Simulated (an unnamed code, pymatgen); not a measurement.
## From a powder pattern to the unit cell

A single-phase powder gives the lines below with Fe Kα (mean) X-rays, λ = 1.93735 Å. Its formula is ZnNi3B.

The pattern is calculated, not measured: kinematic powder X-ray diffraction, neutral independent atoms without anomalous dispersion, Lorentz-polarisation factor of an unpolarised beam without monochromator (pymatgen; no thermal factor). Listed are lines of intensity 1 or more between 5° and 150°.

2θ in degrees (relative intensity): 52.970 (100), 61.989 (52), 93.482 (36), 117.290 (60), 126.235 (24)

Find the lattice, the cell and the symmetry.

Take 1/d² = (2 sin θ/λ)² for each line. The values are whole multiples N of one number, 0.070653 Å⁻², so the metric is cubic with N = h² + k² + l².

```
 2θ (°)  1/d² (Å⁻²)   N  hkl  a = d√N (Å)
 52.970     0.21195   3  111       3.7622
 61.989     0.28261   4  200       3.7622
 93.482     0.56522   8  220       3.7621
117.290     0.77717  11  311       3.7622
126.235     0.84783  12  222       3.7621
```

Cell: a = 3.7621 Å; volume 53.2 Å³.

A caution: the listed lines alone also index on a primitive cell 4 times smaller. The lines that need the cell above are too weak to be listed or lie outside the range, so it follows only from the chemistry or from better data.

In the true cell: In the true structure no condition holds for general hkl: the lattice is primitive. The space group sets no further condition on zones or rows. Absences alone leave P23, Pm-3, P432, P-43m and Pm-3m; intensities must choose among them. Among the listed lines only 111 and 311 break h+k+l=2n, so the primitive lattice rests on few lines. The listed lines don't settle it: they also obey conditions that the true group lacks (for one, hkl: h, k, l all odd or all even), since the lines that break them are weak, overlapped or out of range. Groups such as F23, Fm-3, F432, F-43m, Fm-3m, Pn-3, Pn-3m and Pa-3, each with conditions of its own, can't be excluded from this list.

In the model, 1 formula unit of ZnNi3B fills the cell, 10.6 Å³ a site, density 7.87 g/cm³.

The structure behind the pattern is ZnNi₃B in Pm-3m (no. 221):

| site | atom | x | y | z |
| --- | --- | --- | --- | --- |
| 1a | Zn | 0 | 0 | 0 |
| 3c | Ni | 1/2 | 1/2 | 0 |
| 1b | B | 1/2 | 1/2 | 1/2 |

A made-up structure: cell and coordinates come from a PBEsol relaxation of a made-up starting structure.

Measured cost of the runs behind these results (ZnNi3B), all on 4 threads of Intel Xeon at 2.60GHz (Ice Lake), shared host:

| program | run | level | atoms | k-mesh | cutoff | wall time |
| --- | --- | --- | --- | --- | --- | --- |
| pymatgen | X-ray powder pattern | – | – | – | – | 1.3 s |
| unnamed code | cell relaxation | PBEsol, spin-polarised | 5 | 8×8×8 | 420 eV | 32 s |

[Logs are printed without paths, hosts, clocks, repeated set-up lines and the standing remarks that a program may print on its own settings, such as how far it seeks lower states.]

[A formula made up here can match a known compound.]
